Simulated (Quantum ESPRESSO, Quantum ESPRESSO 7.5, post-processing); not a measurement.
## 2H-WSe2 on blue phosphorene, AA stacking: a series in the field along the normal

Aim: how the results for 2H-WSe2 on blue phosphorene, AA stacking change with the field along the normal.

Method: plane-wave DFT, PBE, GBRV ultrasoft pseudopotentials (geometry by pw.x at PBE-D3(BJ), GBRV ultrasoft), in Quantum ESPRESSO 7.5.

This is a report of a sequence of runs, with most program output left out.

**1. The starting structure**

The cell holds 5 atoms: 2 P, 2 Se and 1 W. Its edges and angles: a = 3.300 Å, b = 3.300 Å, c = 25.180 Å, α = 90.0°, β = 90.0°, γ = 120.0°. It derives from P. Vacuum lies along c.

Set-up: Cell and atoms are relaxed without a field with a D3(BJ) correction and then held. Sawtooth field with dipole correction, 17 Å of vacuum in the starting cell, Fermi-Dirac smearing of 0.002 Ry; bands along a path at each field.

Members -0.05, 0.1, -0.1, 0.2, -0.2, 0.3 and -0.3 took the same steps and show in the table alone.

**2. Relaxing cell and ions of the reference**

What the set-up leaves free in this member is relaxed.

ref.relax.in reads:

```
&control
  prefix = 'ref.relax'
  outdir = './out'
  pseudo_dir = './pseudo'
  nstep = 80
  forc_conv_thr = 0.0004
  calculation = 'vc-relax'
  etot_conv_thr = 1e-06
/
&system
  ibrav = 0
  nat = 5
  ntyp = 3
  ecutwfc = 50
  ecutrho = 250
  vdw_corr = 'grimme-d3'
  dftd3_version = 4
  occupations = 'smearing'
  smearing = 'fd'
  degauss = 0.004
/
&electrons
  conv_thr = 1e-09
  mixing_beta = 0.4
  electron_maxstep = 120
  mixing_mode = 'plain'
/
&ions
/
&cell
  cell_dofree = '2Dxy'
  press_conv_thr = 0.3
/
ATOMIC_SPECIES
  P   30.9738  p_pbe_v1.5.uspp.F.UPF
  Se  78.9710  se_pbe_v1.uspp.F.UPF
  W   183.8400  w_pbe_v1.2.uspp.F.UPF
CELL_PARAMETERS angstrom
  3.30000000000000 0.00000000000000 0.00000000000000
  -1.65000000000000 2.85788383248865 0.00000000000000
  0.00000000000000 0.00000000000000 25.18034793390490
ATOMIC_POSITIONS crystal
  P   0.666666666700 0.333333333300 0.337564835177
  P   0.333333333300 0.666666666700 0.386809587602
  Se  0.333333333300 0.666666666700 0.513892819669
  W   0.000000000000 0.000000000000 0.588163992246
  Se  0.333333333300 0.666666666700 0.662435164823
K_POINTS automatic
  12 12 1 0 0 0
```

Run with:

```sh
> OMP_NUM_THREADS=1 mpirun -n 4 pw.x -nk 4 -in ref.relax.in > ref.relax.out
```

The job ended after 15 min (4 MPI ranks of Arm Neoverse V1, shared host; peak memory 1.2 GiB).

The steps of the relaxation:

| step | energy less that of the first step (eV) | largest force (eV/Å) | volume (Å³) |
| --- | --- | --- | --- |
| 1 | 0.0000 | 2.7461 | 237.48 |
| 2 | -0.2883 | 2.0795 | 235.24 |
| 3 | -0.4927 | 1.1951 | 233.08 |
| 4 | -0.5660 | 0.2525 | 230.94 |
| 5 | -0.5708 | 0.1056 | 231.70 |
| 6 | -0.5725 | 0.1226 | 232.17 |
| 7 | -0.5744 | 0.1140 | 232.70 |
| 8 | -0.5768 | 0.1050 | 233.46 |
| 9 | -0.5790 | 0.0894 | 234.45 |
| 10 | -0.5802 | 0.0769 | 235.22 |
| 11 | -0.5813 | 0.0908 | 235.59 |
| 12 | -0.5829 | 0.0977 | 235.76 |
| 13 | -0.5854 | 0.0996 | 235.81 |
| 14 | -0.5891 | 0.0927 | 235.65 |
| 15 | -0.5936 | 0.0719 | 235.14 |
| 16 | -0.5974 | 0.0283 | 234.06 |
| 17 | -0.5977 | 0.0103 | 233.60 |
| 18 | -0.5977 | 0.0050 | 233.51 |
| 19 | -0.5977 | 0.0009 | 233.45 |
| 20 | -0.5968 | 0.0009 | 233.45 |

| cell as run | before | after | change |
| --- | --- | --- | --- |
| a (Å) | 3.300 | 3.272 | -0.9 % |
| b (Å) | 3.300 | 3.272 | -0.9 % |

The atoms that moved most (Å, along periodic axes as changes of fractional coordinates times the final cell, across vacuum about the mean position):

| atom | dx | dy | dz | length |
| --- | --- | --- | --- | --- |
| Se3 | 0.000 | 0.000 | 0.325 | 0.325 |
| P1 | 0.000 | 0.000 | -0.220 | 0.220 |
| P2 | 0.000 | 0.000 | -0.219 | 0.219 |
| W4 | 0.000 | 0.000 | 0.146 | 0.146 |
| Se5 | 0.000 | 0.000 | -0.033 | 0.033 |

The relaxed structure:

```xyz
5
Lattice="3.2719 0.0000 0.0000 -1.6360 2.8336 0.0000 0.0000 0.0000 25.1803" Properties=species:S:1:pos:R:3
P     1.6360    0.9445    8.2805
P     0.0000    1.8890    9.5214
Se    0.0000    1.8890   13.2651
W     0.0000    0.0000   14.9563
Se    0.0000    1.8890   16.6473
```

 The last row is no step: it is a fresh SCF in the final cell with a new plane-wave basis, +1 meV from the row before.

Numbers from this step:

```
free energy  : -3777.1380 eV
Fermi energy : 1.464 eV
```

**3. Self-consistent run, 0 V/Å**

The self-consistent run of this member.

Level of this step: plane-wave DFT, PBE, GBRV ultrasoft pseudopotentials (Quantum ESPRESSO 7.5).

m0.scf.in reads:

```
&control
  prefix = 'm0.scf'
  outdir = './out'
  pseudo_dir = './pseudo'
  calculation = 'scf'
  tprnfor = .true.
  tefield = .true.
  dipfield = .true.
/
&system
  ibrav = 0
  nat = 5
  ntyp = 3
  ecutwfc = 40
  ecutrho = 200
  occupations = 'smearing'
  smearing = 'fd'
  degauss = 0.002
  edir = 3
  emaxpos = 0.97
  eopreg = 0.04
  eamp = 0.0
  nbnd = 24
/
&electrons
  conv_thr = 1e-09
  mixing_beta = 0.4
  electron_maxstep = 120
  mixing_mode = 'plain'
/
ATOMIC_SPECIES
  P   30.9738  p_pbe_v1.5.uspp.F.UPF
  Se  78.9710  se_pbe_v1.uspp.F.UPF
  W   183.8400  w_pbe_v1.2.uspp.F.UPF
CELL_PARAMETERS angstrom
  3.27190876900000 0.00000000000000 0.00000000000000
  -1.63595438400000 2.83355611300000 0.00000000000000
  0.00000000000000 0.00000000000000 25.18034793400000
ATOMIC_POSITIONS crystal
  P   0.666666666700 0.333333333300 0.328846610400
  P   0.333333333300 0.666666666700 0.378129356200
  Se  0.333333333300 0.666666666700 0.526804004100
  W   0.000000000000 0.000000000000 0.593965523800
  Se  0.333333333300 0.666666666700 0.661120905000
K_POINTS automatic
  12 12 1 0 0 0
```

Run with:

```sh
> OMP_NUM_THREADS=1 mpirun -n 4 pw.x -nk 4 -in m0.scf.in > m0.scf.out
```

Wall time 2.3 min (4 MPI ranks); peak memory 1 GiB.

Read from the output:

| Quantity | Value |
| --- | --- |
| free energy | -3775.4857 eV |
| Fermi energy | 1.486 eV |
| dipole along the normal | 3.12e-4 e·Å |
| valence top, on the run's zero | 1.106 eV |
| conduction bottom, on the run's zero | 1.901 eV |
| gap by band count | 0.7955 eV |

**4. Electrostatic potential, 0 V/Å**

plot_num = 11 writes the bare and Hartree potential, from which vacuum levels or, in a crystal, the mean potential are read.

m0.pot.in reads:

```
&inputpp
  prefix = 'm0.scf'
  outdir = './out'
  filplot = 'm0.pot.dat'
  plot_num = 11
/
```

Run with:

```sh
> OMP_NUM_THREADS=1 mpirun -n 4 pp.x -in m0.pot.in > m0.pot.out
```

It took 1.3 s on 4 MPI ranks; peak memory 0.16 GiB; 4.9 s of CPU time.

Read from the output:

```
slope of the potential above                                          : 6.04e-5 eV/Å
upper vacuum line continued to the top atoms, over the valence top    : 5.045 eV
slope of the potential below                                          : -6.22e-5 eV/Å
lower vacuum line continued to the bottom atoms, over the valence top : 5.051 eV
vacuum level at the upper face over the valence top of the mesh       : 5.045 eV
vacuum level at the lower face over the valence top of the mesh       : 5.051 eV
```

The potential energy, planar mean oscillates, so the rows of the table below give means over windows of 2.56 Å about each position, cut where the curve ends. Its maxima inside the range that stand out by 2 % of the span (Å: eV): 8.9: -9.66, 11.4: 4.56, 14.1: -5.44, 15.9: -5.36. Its minima: 8.3: -14.1, 9.4: -14.1, 13.3: -16.6, 14.9: -11.4, 16.7: -16.6.

Electrostatic potential energy of an electron, with the sawtooth; zero at the highest filled level of the SCF mesh. Table of potential energy, planar mean by z; means over each step:

z (Å), potential energy, planar mean (eV) and a bar from the least value:
```
     1.28        5.1 ##############################
     3.84        5.1 ##############################
     6.40        3.9 ############################
     8.96      -10.5 
    11.52        2.4 #########################
    14.08      -10.5 
    16.64       -7.2 ######
    19.20        4.9 ##############################
    21.76        5.0 ##############################
    24.32        5.0 ##############################
```

**5. Band structure, 0 V/Å**

Bands along a path place the edges.

m0.bands.in, as its differences from the input of step 3:

```diff
@@ -1,7 +1,6 @@
 &control
-  prefix = 'm0.scf'
+  prefix = 'm0.bands'
   outdir = './out'
   pseudo_dir = './pseudo'
-  calculation = 'scf'
-  tprnfor = .true.
+  calculation = 'bands'
   tefield = .true.
@@ -25,6 +24,6 @@
 &electrons
-  conv_thr = 1e-09
+  conv_thr = 1e-07
   mixing_beta = 0.4
   electron_maxstep = 120
-  mixing_mode = 'plain'
+  mixing_mode = 'local-TF'
 /
@@ -44,3 +43,7 @@
   Se  0.333333333300 0.666666666700 0.661120905000
-K_POINTS automatic
-  12 12 1 0 0 0
+K_POINTS crystal_b
+4
+  0.0000000000 0.0000000000 0.0000000000 10
+  0.5000000000 0.0000000000 0.0000000000 10
+  0.3333333333 0.3333333333 0.0000000000 10
+  0.0000000000 0.0000000000 0.0000000000 1
```

Run with:

```sh
> cp -r out/m0.scf.save out/m0.bands.save
> cp out/m0.scf.xml out/m0.bands.xml
> OMP_NUM_THREADS=1 mpirun -n 4 pw.x -nk 4 -in m0.bands.in > m0.bands.out
```

Run time: 42 s. Hardware: 4 MPI ranks; peak memory 0.38 GiB; 2.8 min of CPU time.

This step gave:

| Property | Result |
| --- | --- |
| conduction bottom, on the run's zero | 1.894 eV |
| gap by band count | 0.7875 eV |

Band numbers count within the set of bands kept for display. The electronic bands at the labelled points (eV, zero at the highest filled level of the SCF mesh; v1 is the highest filled band, c1 the lowest empty one):

| point | v4 | v3 | v2 | v1 | c1 | c2 | c3 | c4 |
| --- | --- | --- | --- | --- | --- | --- | --- | --- |
| Γ | -1.24 | -1.13 | -1.13 | -0.35 | 2.71 | 2.79 | 2.79 | 3.03 |
| halfway | -1.86 | -1.48 | -1.16 | -0.88 | 1.11 | 1.93 | 2.44 | 2.83 |
| M | -2.57 | -2.19 | -1.04 | -0.83 | 0.87 | 2.35 | 2.54 | 2.86 |
| halfway | -2.74 | -2.49 | -2.17 | -0.37 | 1.83 | 2.28 | 3.08 | 3.13 |
| K | -2.95 | -2.87 | -2.34 | 0.00 | 1.02 | 1.73 | 2.69 | 3.49 |
| halfway | -1.98 | -1.50 | -1.02 | -0.75 | 1.61 | 2.33 | 2.51 | 2.73 |
| Γ | -1.24 | -1.13 | -1.13 | -0.35 | 2.71 | 2.79 | 2.79 | 3.03 |

Along this path the valence top lies at K and the conduction bottom between Γ and M.

**6. Ground state, 0.05 V/Å**

m1.scf.in, as its differences from the input of step 3:

```diff
@@ -1,3 +1,3 @@
 &control
-  prefix = 'm0.scf'
+  prefix = 'm1.scf'
   outdir = './out'
@@ -21,3 +21,3 @@
   eopreg = 0.04
-  eamp = 0.0
+  eamp = 0.00097235
   nbnd = 24
@@ -29,2 +29,3 @@
   mixing_mode = 'plain'
+  startingpot = 'file'
 /
```

Run with:

```sh
> cp -r out/m0.scf.save out/m1.scf.save
> OMP_NUM_THREADS=1 mpirun -n 4 pw.x -nk 4 -in m1.scf.in > m1.scf.out
```

Wall time 86 s (4 MPI ranks); peak memory 1 GiB; 5.7 min of CPU time.

Numbers from this step:

- free energy: -3775.4863 eV
- Fermi energy: 1.485 eV
- dipole along the normal: 0.02463 e·Å
- valence top, on the run's zero: 1.137 eV
- conduction bottom, on the run's zero: 1.870 eV
- gap by band count: 0.7330 eV

**7. SCF with pw.x, 0.4 V/Å**

m9.scf.in, as its differences from the input of step 6:

```diff
@@ -1,3 +1,3 @@
 &control
-  prefix = 'm1.scf'
+  prefix = 'm9.scf'
   outdir = './out'
@@ -21,3 +21,3 @@
   eopreg = 0.04
-  eamp = 0.00097235
+  eamp = 0.00777876
   nbnd = 24
```

Run with:

```sh
> cp -r out/m0.scf.save out/m9.scf.save
> OMP_NUM_THREADS=1 mpirun -n 4 pw.x -nk 4 -in m9.scf.in > m9.scf.out
```

Run time: 2.5 min. Hardware: 4 MPI ranks; peak memory 0.95 GiB.

Read from the output:

* free energy: -3775.5248 eV
* Fermi energy: 1.475 eV
* dipole along the normal: 0.1954 e·Å
* valence top, on the run's zero: 1.343 eV
* conduction bottom, on the run's zero: 1.645 eV
* gap by band count: 0.3018 eV

**8. Ground state, -0.4 V/Å**

m10.scf.in, as its differences from the input of step 7:

```diff
@@ -1,3 +1,3 @@
 &control
-  prefix = 'm9.scf'
+  prefix = 'm10.scf'
   outdir = './out'
@@ -21,3 +21,3 @@
   eopreg = 0.04
-  eamp = 0.00777876
+  eamp = -0.00777876
   nbnd = 24
```

Run with:

```sh
> cp -r out/m0.scf.save out/m10.scf.save
> OMP_NUM_THREADS=1 mpirun -n 4 pw.x -nk 4 -in m10.scf.in > m10.scf.out
```

Wall time 2.7 min (4 MPI ranks); peak memory 1 GiB.

This step gave:

- free energy: -3775.5245 eV
- Fermi energy: 1.477 eV
- dipole along the normal: -0.1945 e·Å
- valence top, on the run's zero: 0.8546 eV
- conduction bottom, on the run's zero: 2.138 eV
- gap by band count: 1.284 eV

**9. The series side by side**

The series in one table, energies over the lowest:

| the field along the normal | dipole (e Å) | gap along the path (eV) | upper vacuum line at the top atoms, over the zero (eV) | lower vacuum line at the bottom atoms, over the zero (eV) | energy (eV) |
| --- | --- | --- | --- | --- | --- |
| -0.4 V/Å | -0.1945 | 1.278 | 5.506 | 5.057 | 0.0003 |
| -0.3 V/Å | -0.1458 | 1.157 | 5.389 | 5.054 | 0.0173 |
| -0.2 V/Å | -0.097 | 1.036 | 5.272 | 5.053 | 0.0294 |
| -0.1 V/Å | -0.04836 | 0.9116 | 5.158 | 5.051 | 0.0367 |
| -0.05 V/Å | -0.02403 | 0.8497 | 5.101 | 5.051 | 0.0385 |
| 0 V/Å | 0.0003123 | 0.7875 | 5.045 | 5.051 | 0.0391 |
| 0.05 V/Å | 0.02463 | 0.7252 | 4.989 | 5.051 | 0.0384 |
| 0.1 V/Å | 0.04899 | 0.6632 | 4.933 | 5.052 | 0.0366 |
| 0.2 V/Å | 0.09758 | 0.5372 | 4.824 | 5.054 | 0.0293 |
| 0.3 V/Å | 0.1463 | 0.4129 | 4.715 | 5.06 | 0.0171 |
| 0.4 V/Å | 0.1954 | 0.2932 | 4.607 | 5.073 | 0.0000 |

**10. By hand**

4πα/A = 180.95 × 0.4867 e Å²/V / 9.271 Å² = 9.50 Å.

In linear response the energy changes by −(p₀ + p)E/2: at 0.2 V/Å, −(0.0003 + 0.0976) × 0.2/2 = -0.0098 eV; the runs give -0.0098 eV.

**11. What came out**

- 4πα/A from the weak fields: 9.50 Å
- gap along the path, at -0.4 V/Å and at 0.4 V/Å: 1.28, 0.29 eV
- upper vacuum line at the top atoms, over the zero, at -0.4 V/Å and at 0.4 V/Å: 5.51, 4.61 eV
- lower vacuum line at the bottom atoms, over the zero, at -0.4 V/Å and at 0.4 V/Å: 5.06, 5.07 eV

What this shows: The series holds 11 members; 4πα/A from the weak fields: 9.50 Å (PBE, GBRV ultrasoft). The strongest fields leave the weak-field line by 0.2 % of the induced dipole. From -0.4 V/Å to 0.4 V/Å the gap along the path falls from 1.28 to 0.29 eV. From -0.4 V/Å to 0.4 V/Å the upper vacuum line at the top atoms, over the zero falls from 5.51 to 4.61 eV. From -0.4 V/Å to 0.4 V/Å the lower vacuum line at the bottom atoms, over the zero stays within 0.022 eV. Ions are held; semilocal gaps are too small; in strong fields empty levels can belong to the vacuum; one stacking. The layers share one strained lattice.

[Logs are printed without paths, hosts, clocks, repeated set-up lines and the standing remarks that a program may print on its own settings, such as how far it seeks lower states.]

[Hosts, paths, dates, database ids (printed as entryN), source tags and the programs' standing remarks are cut or masked in the printed files.]

[Maps of the electrostatic potential energy from the unnamed code leave out the sawtooth potential of an applied field or a dipole correction, so their vacuum need not be flat; planar profiles and work functions include it.]
